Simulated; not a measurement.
# Ba on Zr(0001): change of the work function, part 4 of 5

Wanted: Δφ(θ) for Ba/Zr(0001), starting from the fcc site.

Plane-wave DFT, PBE, built-in PAW (the session's first sound run).

So far, work function, upper face (eV): step 2 (the clean slab) 4.17; step 3 (37 atoms, coverage 0.111 ML, cell 3x3) 2.50; step 4 (17 atoms, coverage 0.25 ML, cell 2x2) 2.00.

## (6) The 0.25 ML cell at another level of theory, functional PBEsol

This step: plane-wave DFT, PBEsol, built-in PAW.

The geometry is kept and the functional is PBEsol.

The input, input.yaml:

```yaml
crystal:
  lattice:
    - [6.46, 0.0, 0.0]
    - [3.23, 5.5945241084, 0.0]
    - [0.0, 0.0, 29.3260069831]
  atoms:
    - { symbol: Zr, position: [0.3333333333, 0.3333333333, 0.3068948325] }
    - { symbol: Zr, position: [0.0, 0.0, 0.3946222548] }
    - { symbol: Zr, position: [0.3359146639, 0.3359146639, 0.4854265101] }
    - { symbol: Zr, position: [0.0022378756, 0.0022378756, 0.5688386691] }
    - { symbol: Zr, position: [0.3333333333, 0.8333333333, 0.3068948325] }
    - { symbol: Zr, position: [0.0, 0.5, 0.3946222548] }
    - { symbol: Zr, position: [0.3359146639, 0.8281706723, 0.4854265101] }
    - { symbol: Zr, position: [0.0022378756, 0.4955242488, 0.5688386691] }
    - { symbol: Zr, position: [0.8333333333, 0.3333333333, 0.3068948325] }
    - { symbol: Zr, position: [0.5, 0.0, 0.3946222548] }
    - { symbol: Zr, position: [0.8281706723, 0.3359146639, 0.4854265101] }
    - { symbol: Zr, position: [0.4955242488, 0.0022378756, 0.5688386691] }
    - { symbol: Zr, position: [0.8333333333, 0.8333333333, 0.3068948325] }
    - { symbol: Zr, position: [0.5, 0.5, 0.3946222548] }
    - { symbol: Zr, position: [0.8333333333, 0.8333333333, 0.4841127738] }
    - { symbol: Zr, position: [0.5, 0.5, 0.5748594143] }
    - { symbol: Ba, position: [0.1666666667, 0.1666666667, 0.6735593087] }
kpoints:
  mp_grid: { grid: [6, 6, 1] }
hamiltonian:
  xc: pbesol
scf:
  occupations: { method: fermi_dirac, width: 0.1 }
  convergence: { dr2_threshold: 1.0e-08 }
efield:
  axis: 3
  dipole_correction: true
  ramp_position: 0.97
  ramp_width: 0.06
output:
  write_potential: true
  write_density: true
  volumetric_format: npy
```

On the command line:

```console
dft run input.yaml --threads 4 --pin off --max-ram 12288MiB --backend cpu --events-out ev --progress --plain --runs-dir out
```

Numbers of over 12 decimals in the logs are rounded to 6 here.

Log:

```text
[...]
Crystal: 17 atoms, lattice volume = 1059.860 Å³
Basis set: ecut = 420 eV, 20715 PW (Γ)
Bands: 122, of which v1, the nominal top of the filled ones, is band 101 counted from 1 (100 counted from 0)
Symmetry: 6 space group operations
[...]
k-points: 7 of 36 (time reversal used)
[...]
SCF iter   1: F=—  HF=-71914.460159 eV  |F-HF|=—  |Δ(HF+E_count)|=         —  Δρ=6.98e-3  dr2=3.33e1  ethr=1.77e-3  p=0.691 e·Å  D=1.18e-1 V/Å  ΔV_dip=-3.46 eV  dr2_dipole=2.91e1  V_vac-E_F(+/−)=0.87/4.33 eV  ⟨swp⟩=15.3  Hψ=5260  notcnv=0
[...]
SCF iter  11: F=-71913.804726 eV  HF=-71913.804726 eV  |F-HF|=3.93e-10  |Δ(HF+E_count)|=   1.11e-8  Δρ=3.80e-7  dr2=3.93e-9  ethr=4.95e-12  p=0.447 e·Å  D=7.64e-2 V/Å  ΔV_dip=-2.24 eV  dr2_dipole=3.30e-11  V_vac-E_F(+/−)=2.02/4.26 eV  ⟨swp⟩=14.9  Hψ=3656  notcnv=0
SCF 1 converged in 11 iterations: F = -71913.804726 eV  dr2 = 3.93e-9
[...]
SCF converged after 11 iterations
Free energy (F): -71913.804726 eV
[...]
Internal energy: -71912.915693 eV  (E = F + TS)
E sigma→0 (E₀):  -71913.360209 eV
Entropy (-TS):   -0.889033 eV (-52.296 meV/atom)
Fermi energy:    3.450168 eV
Dipole field:    D = 0.076375 V/Å  (p = 0.447343 e·Å, saw-weighted, corrected)
Work function:   Φ+ = 2.0205 eV   Φ− = 4.2603 eV
[...]
--- Band table (eV; the first three rows and the last of 7) ---
  k-point 0: bands = [... 97 lower, 3.4027, 3.8802, 3.9941, 4.0298, 4.0298, 4.0551, 4.2672, 4.2828, ... 17 higher]
  k-point 1: bands = [... 97 lower, 3.3874, 3.7587, 3.7924, 3.8606, 3.8608, 3.8844, 3.9952, 4.0768, ... 17 higher]
  k-point 2: bands = [... 97 lower, 3.2955, 3.3239, 3.4502, 3.4656, 3.4898, 3.5775, 3.6795, 3.7723, ... 17 higher]
  k-point 6: bands = [... 97 lower, 2.9779, 2.9780, 3.0166, 3.0230, 3.0787, 3.3577, 3.4937, 3.4988, ... 17 higher]
```

Elapsed: 57 s, on 4 threads of Arm Neoverse V1, shared host; peak memory 2.9 GiB.

Numbers from this step:

- energy at zero smearing: -71913.3602 eV
- work function, upper face: 2.021 eV
- work function, lower face: 4.260 eV
- dipole along the normal: 0.4473 e·Å
- step between the vacuum levels: -2.240 eV

The work function comes to 2.02 eV, +0.02 eV from the first level.

## (7) The 0.25 ML cell at another level of theory, functional LDA

This step: plane-wave DFT, LDA, built-in PAW.

The geometry is kept and the functional is LDA.

input.yaml, as its differences from that of step 6:

```diff
@@ -26,3 +26,3 @@
 hamiltonian:
-  xc: pbesol
+  xc: lda
 scf:
```

Log:

```text
[...]
Crystal: 17 atoms, lattice volume = 1059.860 Å³
Basis set: ecut = 420 eV, 20715 PW (Γ)
Bands: 122, of which v1, the nominal top of the filled ones, is band 101 counted from 1 (100 counted from 0)
Symmetry: 6 space group operations
[...]
k-points: 7 of 36 (time reversal used)
[...]
SCF iter   1: F=—  HF=-71012.003727 eV  |F-HF|=—  |Δ(HF+E_count)|=         —  Δρ=7.42e-3  dr2=3.24e1  ethr=1.77e-3  p=0.691 e·Å  D=1.18e-1 V/Å  ΔV_dip=-3.46 eV  dr2_dipole=2.80e1  V_vac-E_F(+/−)=1.03/4.49 eV  ⟨swp⟩=15.0  Hψ=5283  notcnv=0
[...]
SCF iter  11: F=-71011.330925 eV  HF=-71011.330925 eV  |F-HF|=1.02e-9  |Δ(HF+E_count)|=   1.24e-8  Δρ=2.32e-7  dr2=2.08e-9  ethr=4.95e-12  p=0.437 e·Å  D=7.47e-2 V/Å  ΔV_dip=-2.19 eV  dr2_dipole=1.53e-12  V_vac-E_F(+/−)=2.20/4.39 eV  ⟨swp⟩=16.7  Hψ=2764  notcnv=0
SCF 1 converged in 11 iterations: F = -71011.330925 eV  dr2 = 2.08e-9
[...]
SCF converged after 11 iterations
Free energy (F): -71011.330925 eV
[...]
Internal energy: -71010.434155 eV  (E = F + TS)
E sigma→0 (E₀):  -71010.882540 eV
Entropy (-TS):   -0.896771 eV (-52.751 meV/atom)
Fermi energy:    3.302571 eV
Dipole field:    D = 0.074675 V/Å  (p = 0.437384 e·Å, saw-weighted, corrected)
Work function:   Φ+ = 2.2014 eV   Φ− = 4.3913 eV
[...]
--- Band table (eV; the first three rows and the last of 7) ---
  k-point 0: bands = [... 97 lower, 3.2533, 3.7273, 3.8630, 3.8909, 3.8909, 3.9312, 4.1136, 4.1136, ... 17 higher]
  k-point 1: bands = [... 97 lower, 3.2377, 3.6197, 3.6393, 3.7138, 3.7189, 3.7463, 3.8377, 3.9319, ... 17 higher]
  k-point 2: bands = [... 97 lower, 3.1538, 3.1831, 3.3001, 3.3250, 3.3357, 3.4413, 3.5282, 3.6267, ... 17 higher]
  k-point 6: bands = [... 97 lower, 2.8343, 2.8357, 2.8706, 2.8760, 2.9318, 3.2088, 3.3438, 3.3631, ... 17 higher]
```

The job ended after 53 s (4 threads; peak memory 2.9 GiB; 3.5 min of CPU time).

This step gave:

| Quantity | Value |
| --- | --- |
| energy at zero smearing | -71010.8825 eV |
| work function, upper face | 2.201 eV |
| work function, lower face | 4.391 eV |
| dipole along the normal | 0.4374 e·Å |
| step between the vacuum levels | -2.190 eV |

The work function comes to 2.20 eV, +0.20 eV from the first level.

## (8) The 0.25 ML cell at another level of theory, functional revpbe

This step: plane-wave DFT, revPBE, built-in PAW.

The geometry is kept and the functional is revPBE.

input.yaml, as its differences from that of step 7:

```diff
@@ -26,3 +26,3 @@
 hamiltonian:
-  xc: lda
+  xc: revpbe
 scf:
```

Log:

```text
[...]
Crystal: 17 atoms, lattice volume = 1059.860 Å³
Basis set: ecut = 420 eV, 20715 PW (Γ)
Bands: 122, of which v1, the nominal top of the filled ones, is band 101 counted from 1 (100 counted from 0)
Symmetry: 6 space group operations
[...]
k-points: 7 of 36 (time reversal used)
[...]
k-point 0: bands = [... 97 lower, 3.5740, 4.0518, 4.1571, 4.1981, 4.1981, 4.2074, 4.4176, 4.4668, ... 17 higher]
  k-point 1: bands = [... 97 lower, 3.5596, 3.9268, 3.9699, 4.0297, 4.0333, 4.0494, 4.1714, 4.2484, ... 17 higher]
  k-point 2: bands = [... 97 lower, 3.4672, 3.4927, 3.6258, 3.6352, 3.6690, 3.7434, 3.8556, 3.9438, ... 17 higher]
  k-point 6: bands = [... 97 lower, 3.1466, 3.1470, 3.1890, 3.1970, 3.2537, 3.5291, 3.6625, 3.6676, ... 17 higher]
[key lines of the parts left out:]
SCF converged after 12 iterations
Free energy (F): -72969.914282 eV
Fermi energy:    3.623486 eV
Dipole field:    D = 0.074744 V/Å  (p = 0.437786 e·Å, saw-weighted, corrected)
Work function:   Φ+ = 1.8840 eV   Φ− = 4.0759 eV
```

The job ended after 56 s (4 threads; peak memory 2.9 GiB).

The work function comes to 1.88 eV, -0.12 eV from the first level.

## (9) The series together

Times are for 4 threads of Arm Neoverse V1, shared host. The runs compared:

```tsv
no.	functional	work function, upper face (eV)	dipole along the normal (e·Å)	time	memory (GiB)
1	pbesol	2.021	0.4473	57 s	2.9
2	lda	2.201	0.4374	53 s	2.9
3	revpbe	1.884	0.4378	56 s	2.9
```

## (10) The same run with other settings: kpoints.mp_grid.shift = [0.5, 0.5, 0.0]

This step: plane-wave DFT, PBE, built-in PAW.

A run with a changed input: it repeats the earlier run at 0.25 ML with kpoints.mp_grid.shift to [0.5, 0.5, 0.0]; its output block differs too.

The input, input.yaml:

```yaml
crystal:
  lattice:
    - [6.46, 0.0, 0.0]
    - [3.23, 5.5945241084, 0.0]
    - [0.0, 0.0, 29.3260069831]
  atoms:
    - { symbol: Zr, position: [0.3333333333, 0.3333333333, 0.3068948325] }
    - { symbol: Zr, position: [0.0, 0.0, 0.3946222548] }
    - { symbol: Zr, position: [0.3333333333, 0.3333333333, 0.4857182193] }
    - { symbol: Zr, position: [0.0, 0.0, 0.56878766] }
    - { symbol: Zr, position: [0.3333333333, 0.8333333333, 0.3068948325] }
    - { symbol: Zr, position: [0.0, 0.5, 0.3946222548] }
    - { symbol: Zr, position: [0.3333333333, 0.8333333333, 0.4857182193] }
    - { symbol: Zr, position: [0.0, 0.5, 0.56878766] }
    - { symbol: Zr, position: [0.8333333333, 0.3333333333, 0.3068948325] }
    - { symbol: Zr, position: [0.5, 0.0, 0.3946222548] }
    - { symbol: Zr, position: [0.8333333333, 0.3333333333, 0.4857182193] }
    - { symbol: Zr, position: [0.5, 0.0, 0.56878766] }
    - { symbol: Zr, position: [0.8333333333, 0.8333333333, 0.3068948325] }
    - { symbol: Zr, position: [0.5, 0.5, 0.3946222548] }
    - { symbol: Zr, position: [0.8333333333, 0.8333333333, 0.4857182193] }
    - { symbol: Zr, position: [0.5, 0.5, 0.56878766] }
    - { symbol: Ba, position: [0.1666666667, 0.1666666667, 0.6931051675] }
kpoints:
  mp_grid: { grid: [6, 6, 1], shift: [0.5, 0.5, 0.0] }
hamiltonian:
  xc: pbe
scf:
  occupations: { method: fermi_dirac, width: 0.1 }
  convergence: { dr2_threshold: 1.0e-08 }
efield:
  axis: 3
  dipole_correction: true
  ramp_position: 0.97
  ramp_width: 0.06
relax:
  f_tol: 0.02
  max_steps: 60
  constraints: [{ sites: [0, 1, 4, 5, 8, 9, 12, 13] }]
output:
  bader: true
  dos: { projected: true, e_range: [-8, 4] }
  write_potential: true
  write_density: true
  volumetric_format: npy
```

Log:

```text
Warning: crystal.symmetry: narrowed to the stabiliser of the k-point mesh — unitary ops 6 → 2; excluded 4 operations that carry a point of the 6×6×1 mesh (shift [0.5, 0.5, 0]) off the mesh (the run samples exactly the mesh kpoints.mp_grid names, as under crystal.symmetry.detect: false, and its converged state has the mesh's symmetry, not the crystal's; ε∞, the Born charges and the force constants of a linear response (`dielectric:` by the response, `phonons.method: dfpt`) are averaged over those of the crystal's operations that the state keeps within a tolerance, where `mesh_tensors`, `unaveraged_element` or `gamma_mean_max_change_ev_ang2` stands beside them; [rest of the remark cut]
[...]
Crystal: 17 atoms, lattice volume = 1059.860 Å³
Basis set: ecut = 420 eV, 20715 PW (Γ), exchange–correlation on 90×90×400 points (8 copies of the dense FFT grid, shifted against one another)
Bands: 122, of which v1, the nominal top of the filled ones, is band 101 counted from 1 (100 counted from 0)
Symmetry: 2 space group operations
k-points: 12 of 36 (time reversal used)
[...]
SCF iter   1: F=—  HF=-72890.691140 eV  |F-HF|=—  |Δ(HF+E_count)|=         —  Δρ=2.37e-2  dr2=5.10e2  ethr=1.77e-3  p=0.920 e·Å  D=1.57e-1 V/Å  ΔV_dip=-4.61 eV  dr2_dipole=4.29e2  V_vac-E_F(+/−)=-0.13/4.48 eV  ⟨swp⟩=18.8  Hψ=10718  notcnv=0
[...]
SCF iter  13: F=-72884.413202 eV  HF=-72884.413202 eV  |F-HF|=5.24e-10  |Δ(HF+E_count)|=   2.06e-8  Δρ=2.71e-7  dr2=2.59e-9  ethr=4.95e-12  p=0.393 e·Å  D=6.72e-2 V/Å  ΔV_dip=-1.97 eV  dr2_dipole=1.78e-11  V_vac-E_F(+/−)=2.20/4.17 eV  ⟨swp⟩=13.7  Hψ=12940  notcnv=0
SCF 1 converged in 13 iterations: F = -72884.413202 eV  dr2 = 2.59e-9
[...]
relax step   1: F+E_penalty+E_count = -72884.41320172 eV  Δ(F+E_penalty+E_count) = +0.000e0 eV  max|allowed force component| = 1.016e0 eV/Å  Δτ_max = 0.0000 Å  (13 SCF iters, accepted)
[...]
SCF iter  10: F=-72884.620538 eV  HF=-72884.620538 eV  |F-HF|=5.50e-9  |Δ(HF+E_count)|=   1.72e-9  Δρ=4.65e-7  dr2=6.31e-9  ethr=4.95e-12  p=0.426 e·Å  D=7.27e-2 V/Å  ΔV_dip=-2.13 eV  dr2_dipole=7.47e-10  V_vac-E_F(+/−)=2.05/4.18 eV  ⟨swp⟩=11.2  Hψ=11524  notcnv=0
SCF 2 converged in 10 iterations: F = -72884.620538 eV  dr2 = 6.31e-9
  Residual-converged pass: ⟨swp⟩=1.1  Hψ=1513  notcnv=0  max |occ|·‖R‖ = 7.0e-9 eV (tolerance 1.0e-8 eV)  dr2=6.31e-9  dr2_onsite=7.23e-11  max |Δocc| = 8.2e-12
[...]
relax step   2: F+E_penalty+E_count = -72884.62053790 eV  Δ(F+E_penalty+E_count) = -2.073e-1 eV  max|allowed force component| = 9.336e-1 eV/Å  Δτ_max = 0.1946 Å  (10 SCF iters, accepted)
[...]
SCF iter   9: F=-72884.789101 eV  HF=-72884.789101 eV  |F-HF|=2.69e-9  |Δ(HF+E_count)|=   3.35e-8  Δρ=5.20e-7  dr2=6.79e-9  ethr=4.95e-12  p=0.440 e·Å  D=7.51e-2 V/Å  ΔV_dip=-2.20 eV  dr2_dipole=9.04e-11  V_vac-E_F(+/−)=1.97/4.18 eV  ⟨swp⟩=8.9  Hψ=12345  notcnv=0
SCF 3 converged in 9 iterations: F = -72884.789101 eV  dr2 = 6.79e-9
relax step   3: F+E_penalty+E_count = -72884.78910090 eV  Δ(F+E_penalty+E_count) = -1.686e-1 eV  max|allowed force component| = 5.332e-1 eV/Å  Δτ_max = 0.1950 Å  (9 SCF iters, accepted)
[...]
relax step   4: F+E_penalty+E_count = -72884.85193690 eV  Δ(F+E_penalty+E_count) = -6.284e-2 eV  max|allowed force component| = 6.136e-2 eV/Å  Δτ_max = 0.1989 Å  (9 SCF iters, accepted)
SCF iter   1: F=—  HF=-72884.863008 eV  |F-HF|=—  |Δ(HF+E_count)|=         —  Δρ=1.28e-3  dr2=3.69e-1  ethr=2.12e-3  p=0.435 e·Å  D=7.43e-2 V/Å  ΔV_dip=-2.18 eV  dr2_dipole=5.35e-2  V_vac-E_F(+/−)=2.01/4.19 eV  ⟨swp⟩=3.8  Hψ=2380  notcnv=0
[...]
SCF iter   9: F=-72884.855587 eV  HF=-72884.855587 eV  |F-HF|=1.63e-9  |Δ(HF+E_count)|=   7.84e-9  Δρ=2.52e-7  dr2=2.50e-9  ethr=4.95e-12  p=0.435 e·Å  D=7.43e-2 V/Å  ΔV_dip=-2.18 eV  dr2_dipole=5.24e-10  V_vac-E_F(+/−)=2.00/4.18 eV  ⟨swp⟩=10.1  Hψ=10588  notcnv=0
SCF 5 converged in 9 iterations: F = -72884.855587 eV  dr2 = 2.50e-9
relax step   5: F+E_penalty+E_count = -72884.85558747 eV  Δ(F+E_penalty+E_count) = -3.651e-3 eV  max|allowed force component| = 1.668e-2 eV/Å  Δτ_max = 0.0452 Å  (9 SCF iters, accepted)
[...]
SCF converged after 9 iterations
Free energy (F): -72884.855587 eV
[...]
Internal energy: -72883.973112 eV  (E = F + TS)
E sigma→0 (E₀):  -72884.414350 eV
Entropy (-TS):   -0.882476 eV (-51.910 meV/atom)
Fermi energy:    3.531312 eV
Dipole field:    D = 0.074284 V/Å  (p = 0.435094 e·Å, saw-weighted, corrected)
Work function:   Φ+ = 2.0028 eV   Φ− = 4.1812 eV
[...]
--- Forces (eV/Å), atoms counted from 1 ---
  atom   1  Zr    -0.00773764    -0.00446733     0.41886110
  atom   2  Zr    -0.00657027    -0.00379335    -0.43978029
  atom   3  Zr     0.00646305     0.00373145     0.00391616
  atom   4  Zr    -0.00224564    -0.00129652     0.00776560
  atom   5  Zr    -0.00152669     0.00588709     0.41723126
  atom   6  Zr     0.00316535     0.01004920    -0.44201734
  atom   7  Zr     0.00005860    -0.00789027     0.00408128
  atom   8  Zr     0.00032982     0.00256775     0.00790282
  atom   9  Zr     0.00433502    -0.00426569     0.41723126
  atom  10  Zr     0.01028554    -0.00228333    -0.44201734
  atom  11  Zr    -0.00680387     0.00399588     0.00408128
  atom  12  Zr     0.00238864    -0.00099824     0.00790282
  atom  13  Zr    -0.00377099    -0.00217718     0.42041746
  atom  14  Zr     0.00212469     0.00122669    -0.37240900
  atom  15  Zr    -0.00013483    -0.00007785     0.00072717
  atom  16  Zr    -0.00025016    -0.00014443    -0.01667944
  atom  17  Ba    -0.00011112    -0.00006415     0.00279638
  max |Σ_I F_I| component: 1.12e-5 eV/Å
--- Band table (eV; the first three rows and the last of 12) ---
  k-point 0: bands = [... 97 lower, 3.4813, 3.9389, 4.0114, 4.0601, 4.0623, 4.0760, 4.2390, 4.3130, ... 17 higher]
  k-point 1: bands = [... 97 lower, 3.4574, 3.6988, 3.7704, 3.8030, 3.8381, 3.8633, 3.9875, 4.0150, ... 17 higher]
  k-point 2: bands = [... 97 lower, 3.3103, 3.3400, 3.3894, 3.4536, 3.4694, 3.5422, 3.6405, 3.6974, ... 17 higher]
  k-point 11: bands = [... 97 lower, 2.9701, 3.1532, 3.2287, 3.3205, 3.3590, 3.3728, 3.4366, 3.5720, ... 17 higher]
--- Relaxed structure (5 steps of the walk, 5 accepted, 0 SCFs on fresh bases) ---
  F+E_penalty+E_count = -72884.85558747 eV   max|allowed force component| = 1.668e-2 eV/Å
  atoms:
    - { symbol: Zr, position: [0.333333, 0.333333, 0.3068948325] }
[...]
- { symbol: Zr, position: [0.335565, 0.335565, 0.485269] }
    - { symbol: Zr, position: [0.00206884, 0.00206884, 0.568675] }
    - { symbol: Zr, position: [0.333333, 0.833333, 0.3068948325] }
    - { symbol: Zr, position: [-5.551115123125783e-17, 0.500000, 0.3946222548] }
    - { symbol: Zr, position: [0.335467, 0.828147, 0.485277] }
    - { symbol: Zr, position: [0.00216332, 0.495247, 0.568660] }
    - { symbol: Zr, position: [0.833333, 0.333333, 0.3068948325] }
    - { symbol: Zr, position: [0.5, 2.6667121670171407e-17, 0.3946222548] }
    - { symbol: Zr, position: [0.828147, 0.335467, 0.485277] }
    - { symbol: Zr, position: [0.495247, 0.00216332, 0.568660] }
    - { symbol: Zr, position: [0.833333, 0.833333, 0.3068948325] }
    - { symbol: Zr, position: [0.500000, 0.500000, 0.3946222548] }
    - { symbol: Zr, position: [0.833022, 0.833022, 0.483993] }
    - { symbol: Zr, position: [0.499922, 0.499922, 0.574830] }
    - { symbol: Ba, position: [0.166461, 0.166461, 0.673403] }
--- Bader charges: 17 sites ---
  site symbol  charge [e]  shift [e]
     0     Zr     -0.0671     0.0000
     1     Zr      0.0790     0.0000
     2     Zr      0.0976     0.0000
     3     Zr     -0.3549     0.0000
     4     Zr     -0.0671     0.0000
     5     Zr      0.0751     0.0000
     6     Zr      0.0982     0.0000
     7     Zr     -0.3545     0.0000
     8     Zr     -0.0671     0.0000
     9     Zr      0.0752     0.0000
    10     Zr      0.0982     0.0000
    11     Zr     -0.3544     0.0000
    12     Zr     -0.0684     0.0000
    13     Zr      0.0496     0.0000
    14     Zr      0.0248     0.0000
    15     Zr     -0.0403     0.0000
    16     Ba      0.7761     0.0000
  estimated error of the sums over rays = 6.6e-4 e
```

The job ended after 7.1 min (4 threads; peak memory 3.4 GiB; 28 min of CPU time).

Step by step:

```tsv
step	energy less that of the first step (eV)	largest force component (eV/Å)
1	0.0000	1.0162
2	-0.2073	0.9336
3	-0.3759	0.5332
4	-0.4387	0.0614
5	-0.4424	0.0167
```

The atoms that moved most (Å):

```tsv
atom	dx	dy	dz	length
Ba17	-0.002	-0.001	-0.578	0.578
Zr16	-0.001	0.000	0.177	0.177
Zr15	-0.003	-0.002	-0.051	0.051
Zr7	-0.003	-0.029	-0.013	0.032
Zr11	-0.027	0.012	-0.013	0.032
Zr3	0.022	0.012	-0.013	0.028
Zr12	-0.024	0.012	-0.004	0.027
Zr8	-0.001	-0.027	-0.004	0.027
```

Final coordinates:

```
Zr Ba
1.0
     6.46000    0.00000    0.00000
     3.23000    5.59452    0.00000
     0.00000    0.00000   29.32601
Zr Ba
16 1
Direct
  0.33333 0.33333 0.30689
  0.00000 0.00000 0.39462
  0.33556 0.33556 0.48527
  0.00207 0.00207 0.56867
  0.33333 0.83333 0.30689
  0.00000 0.50000 0.39462
  0.33547 0.82815 0.48528
  0.00216 0.49525 0.56866
  0.83333 0.33333 0.30689
  0.50000 0.00000 0.39462
  0.82815 0.33547 0.48528
  0.49525 0.00216 0.56866
  0.83333 0.83333 0.30689
  0.50000 0.50000 0.39462
  0.83302 0.83302 0.48399
  0.49992 0.49992 0.57483
  0.16646 0.16646 0.67340
```

Numbers from this step:

* energy at zero smearing: -72884.4143 eV
* work function, upper face: 2.003 eV
* work function, lower face: 4.181 eV
* dipole along the normal: 0.4351 e·Å
* step between the vacuum levels: -2.178 eV

The density of states has structure finer than the step of the table below, so its rows give means over 0.25 eV, whole bins alone (the curve runs from -8 to 0.96 eV). Peaks (eV: height): -2.140: 27.0, -1.140: 28.2, -0.960: 37.9, -0.840: 36.8, -0.060: 46.7, 0.270: 39.4, 0.780: 47.7.

The density of states by energy, zero at the Fermi level; means over each step:

```tsv
energy (eV)	density of states (states/eV a cell)
-5.50	0
-5.25	0.145
-5.00	1.09
-4.75	1.15
-4.50	1.23
-4.25	2.31
-4.00	3.12
-3.75	2.50
-3.50	3.74
-3.25	3.63
-3.00	8.05
-2.75	10.2
-2.50	16.5
-2.25	20.2
-2.00	22.7
-1.75	16.8
-1.50	15.1
-1.25	21.7
-1.00	27.2
-0.75	26.0
-0.50	13.7
-0.25	26.2
0.00	27.8
0.25	31.1
0.50	26.9
0.75	34.7
```

Projected DOS per atom over height of the atomic layer and energy from the Fermi level. Layers: Zr4 Zr4 Zr4 Zr4 Ba from below.

Ten even steps from '_' (0.00 states/eV) to '@' (2.37 states/eV), each cell a mean:
```
%%######::
@@++++##..
%%====##..
++----==..
####**%%++
++==++**__
--====--__
++****++__
--++++--__
..::::..__
__________
__________
__________
__________
__________
__________
__________
__________
__________
__________
__________
__________
```
Columns: height of the atomic layer (Å) from 9 to 19.7 (not evenly spaced); rows upwards: energy from the Fermi level (eV) from -7.96 to 0.945.

```tsv
quantity	this run	earlier run	difference
work function, upper face (eV)	2.003	2.002	3.2e-4
work function, lower face (eV)	4.181	4.184	-0.0024
dipole along the normal (e·Å)	0.4351	0.4356	-5.5e-4
```

Nothing in the table moves by 0.01 in its unit (for the dipole 0.5 % and 5e-5 e·Å). The run took 50 SCF cycles against 57.

[end of part 4 of 5]

[Logs are printed without paths, hosts, clocks, repeated set-up lines and the standing remarks that a program may print on its own settings, such as how far it seeks lower states.]

[Hosts, paths, dates, database ids (printed as entryN), source tags and the programs' standing remarks are cut or masked in the printed files.]

[Maps of the electrostatic potential energy from the program leave out the sawtooth potential of an applied field or a dipole correction, so their vacuum need not be flat; planar profiles and work functions include it.]

[The density of states shown here was stored with 400 of the rows of the run's finer table, so its peaks can read low, often by over a quarter, or be missed, and its means over a window can be off by a tenth or more.]
